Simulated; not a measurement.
# Current across vacuum gaps: Ir(111) / 4.75 Å vacuum / Ir(111) and others, part 2 of 2

Wanted: the decay constant and apparent barrier from a series of gaps about Ir(111) / 4.75 Å vacuum / Ir(111).

unnamed code; plane-wave DFT, PBEsol, PAW files; density and current solved under bias between two reservoirs (Landauer), atoms on ideal sites; PAW set soft_1.

So far, I/V at the lowest positive bias, per cell (G₀): step 2 (the sweep at 4.75 Å) 0.0947.

## (3) Gap of 6.5 Å, plane to plane (continued)

Cell area 6.383 Å². Table of current through one cell, I by bias:

| bias (V) | current through one cell, I (nA) |
| --- | --- |
| 0.000 | 0 |
| 0.600 | 71.3 |

I/V at 0.6 V is 0.001534 G0 per cell, against 0.09470 at 4.75 Å.

## (4) Gap of 3.25 Å, plane to plane

The gap changes to 3.25 Å.

The cell differs from the one that the last finished run ended in (c 64.834 → 61.584 Å).

File input.yaml:

```yaml
crystal:
  lattice:
    - [2.7148657757, 0.0, 0.0]
    - [-1.3574328878, 2.3511427296, 0.0]
    - [0.0, 0.0, 61.5835724705]
  atoms:
    - { symbol: Ir, position: [0.0, 0.0, 0.1136666763] }
    - { symbol: Ir, position: [0.3333333333, 0.6666666667, 0.149661318] }
    - { symbol: Ir, position: [0.6666666667, 0.3333333333, 0.1856559597] }
    - { symbol: Ir, position: [0.0, 0.0, 0.2216506013] }
    - { symbol: Ir, position: [0.3333333333, 0.6666666667, 0.257645243] }
    - { symbol: Ir, position: [0.6666666667, 0.3333333333, 0.2936398847] }
    - { symbol: Ir, position: [0.0, 0.0, 0.3296345263] }
    - { symbol: Ir, position: [0.3333333333, 0.6666666667, 0.365629168] }
    - { symbol: Ir, position: [0.6666666667, 0.3333333333, 0.4016238097] }
    - { symbol: Ir, position: [0.0, 0.0, 0.4376184513] }
    - { symbol: Ir, position: [0.3333333333, 0.6666666667, 0.473613093] }
    - { symbol: Ir, position: [0.0, 0.0, 0.526386907] }
    - { symbol: Ir, position: [0.3333333333, 0.6666666667, 0.5623815487] }
    - { symbol: Ir, position: [0.6666666667, 0.3333333333, 0.5983761903] }
    - { symbol: Ir, position: [0.0, 0.0, 0.634370832] }
    - { symbol: Ir, position: [0.3333333333, 0.6666666667, 0.6703654737] }
    - { symbol: Ir, position: [0.6666666667, 0.3333333333, 0.7063601153] }
    - { symbol: Ir, position: [0.0, 0.0, 0.742354757] }
    - { symbol: Ir, position: [0.3333333333, 0.6666666667, 0.7783493987] }
    - { symbol: Ir, position: [0.6666666667, 0.3333333333, 0.8143440403] }
    - { symbol: Ir, position: [0.0, 0.0, 0.850338682] }
    - { symbol: Ir, position: [0.3333333333, 0.6666666667, 0.8863333237] }
kpoints:
  mp_grid: { grid: [8, 8, 1] }
hamiltonian:
  xc: pbesol
  pseudopotentials: { kind: paw, paw: { folder: soft_1 }, xc_functional: pbe }
scf:
  occupations: { method: fermi_dirac, width: 0.1 }
  max_iter: 80
output:
  current_voltage:
    leads: [[4, 5], [15, 16]]
    bias: [0.6]
    kmesh: [18, 18]
    de: 0.036
    electrode_ends: [10, 11]
  write_potential: true
  write_density: true
  volumetric_format: npy
```

The run is started by

```
dft run input.yaml --threads 4 --pin off --max-ram 15360MiB --backend cpu --events-out ev --progress --plain --runs-dir out
```

Numbers of over 12 decimals in the logs are rounded to 6 here.

What it wrote:

```text
[...]
Crystal: 22 atoms, lattice volume = 393.090 Å³
Basis set: ecut = 420 eV, 7759 PW (Γ)
Bands: 225, of which v1, the nominal top of the filled ones, is band 187 counted from 1 (186 counted from 0)
Symmetry: 12 space group operations
[...]
k-points: 10 of 64
[...]
k-point 2: bands = [... 183 lower, 17.7248, 17.8670, 17.9338, 17.9444, 18.1210, 18.1386, 18.1442, 18.3054, ... 34 higher]
  k-point 9: bands = [... 183 lower, 19.2591, 19.4288, 19.4553, 19.5139, 19.5283, 19.6191, 19.6232, 19.7573, ... 34 higher]
--- Current–voltage curve ---
[...]
electrodes : end at 29.17 and 32.42 Å
  density    : 245 bands, filled at a thermal energy of 1.000e-1 eV; current at 300 K
[...]
At 0 V the conductance is 6.4769e-5 S, 1.0147e15 S/m².
[key lines of the parts left out:]
SCF converged after 11 iterations
Free energy (F): -259605.842812 eV
Fermi energy:    19.105391 eV
```

The job ended after 4.1 min (4 threads of Arm Neoverse V1, shared host; peak memory 2.8 GiB; 15 min of CPU time).

This step gave:

* free energy: -259605.8428 eV
* energy at zero smearing: -259605.3733 eV
* Fermi energy: 19.11 eV
* conductance at 0 V: 1.01e15 S/m²
* conductance at 0 V per cell: 0.8359 G₀
* current at 0.6 V: 3.45e-5 A
* voltage drop at 0.6 V: 0.4271 V
* I/V at the lowest positive bias, per cell: 0.7426 G₀

Cell area 6.383 Å². Table of current through one cell, I by bias:

| bias (V) | current through one cell, I (μA) |
| --- | --- |
| 0.000 | 0 |
| 0.600 | 34.5 |

I/V at 0.6 V is 0.7426 G0 per cell, against 0.001534 at 6.5 Å.

By hand for the two widest gaps: β = ln(0.0947/0.00153) / (6.5 − 4.75) Å = 2.36 Å⁻¹, and ħ²β²/8m = 0.9525 eV Å² × β² = 5.29 eV.

## (5) All levels side by side

Times are for 4 threads of Arm Neoverse V1, shared host. Results by setting:

| no. | gap (A, plane to plane) | I/V at the lowest positive bias, per cell (G₀) | current at 0.6 V (A) | time | memory (GiB) |
| --- | --- | --- | --- | --- | --- |
| 1 | 3.25 | 0.7426 | 3.45e-5 | 4.1 min | 2.8 |
| 2 | 4.75 | 0.09470 | 4.40e-6 | 4.3 min | 3.2 |
| 3 | 6.5 | 0.001534 | 7.13e-8 | 4.5 min | 3.0 |

The runs together. Table of transmission per spin at 0 V, zone mean by energy, zero at the Fermi level:

| energy (eV) | 3.25 | 4.75 | 6.5 |
| --- | --- | --- | --- |
| -0.288 | 0.748 | 0.142 | 0.00180 |
| -0.252 | 0.764 | 0.107 | 0.00137 |
| -0.216 | 0.790 | 0.1000 | 0.00129 |
| -0.180 | 0.742 | 0.0954 | 0.00126 |
| -0.144 | 0.726 | 0.0907 | 0.00123 |
| -0.108 | 0.741 | 0.0868 | 0.00122 |
| -0.072 | 0.782 | 0.0864 | 0.00122 |
| -0.036 | 0.814 | 0.0871 | 0.00123 |
| 0.000 | 0.854 | 0.0884 | 0.00125 |
| 0.036 | 0.849 | 0.0933 | 0.00131 |
| 0.072 | 0.843 | 0.111 | 0.00153 |
| 0.108 | 0.849 | 0.119 | 0.00182 |
| 0.144 | 0.881 | 0.112 | 0.00168 |
| 0.180 | 0.890 | 0.104 | 0.00153 |
| 0.216 | 0.877 | 0.136 | 0.00279 |
| 0.252 | 0.868 | 0.101 | 0.00152 |
| 0.288 | 0.847 | 0.0954 | 0.00153 |

## (6) Results

```
I/V at 0.6 V, gap 3.25 Å                      : 0.7426 G0 per cell
I/V at 0.6 V, gap 4.75 Å                      : 0.09470 G0 per cell
I/V at 0.6 V, gap 6.5 Å                       : 0.001534 G0 per cell
decay constant β over all gaps                : 1.91 Å⁻¹
decay constant β between the two widest gaps  : 2.36 Å⁻¹
apparent barrier ħ²β²/8m from the widest gaps : 5.29 eV
```

What this shows: Between the two widest gaps the current (at 0.6 V) falls by a factor of 11 per ångström (β = 2.4 Å⁻¹), an apparent barrier of 5.3 eV. The gaps are counted from plane to plane of nuclei. Over all gaps β is 1.9 Å⁻¹, lower, since the current saturates towards contact (0.74 G0 per cell at 3.25 Å). An apparent barrier under the work function is expected while the two surface potentials overlap. At 0.6 V the share of the bias that falls between the cuts in the two leads rises from 71 % at 3.25 Å to 99.7 % at 6.5 Å. On every other k-point the current at 6.5 Å differs by up to 12 % (at 0.6 V), so the mesh isn't converged. Spin-orbit coupling is left out, which matters for Ir.

[Logs are printed without paths, hosts, clocks, repeated set-up lines and the standing remarks that a program may print on its own settings, such as how far it seeks lower states.]

[Hosts, paths, dates, database ids (printed as entryN), source tags and the programs' standing remarks are cut or masked in the printed files.]
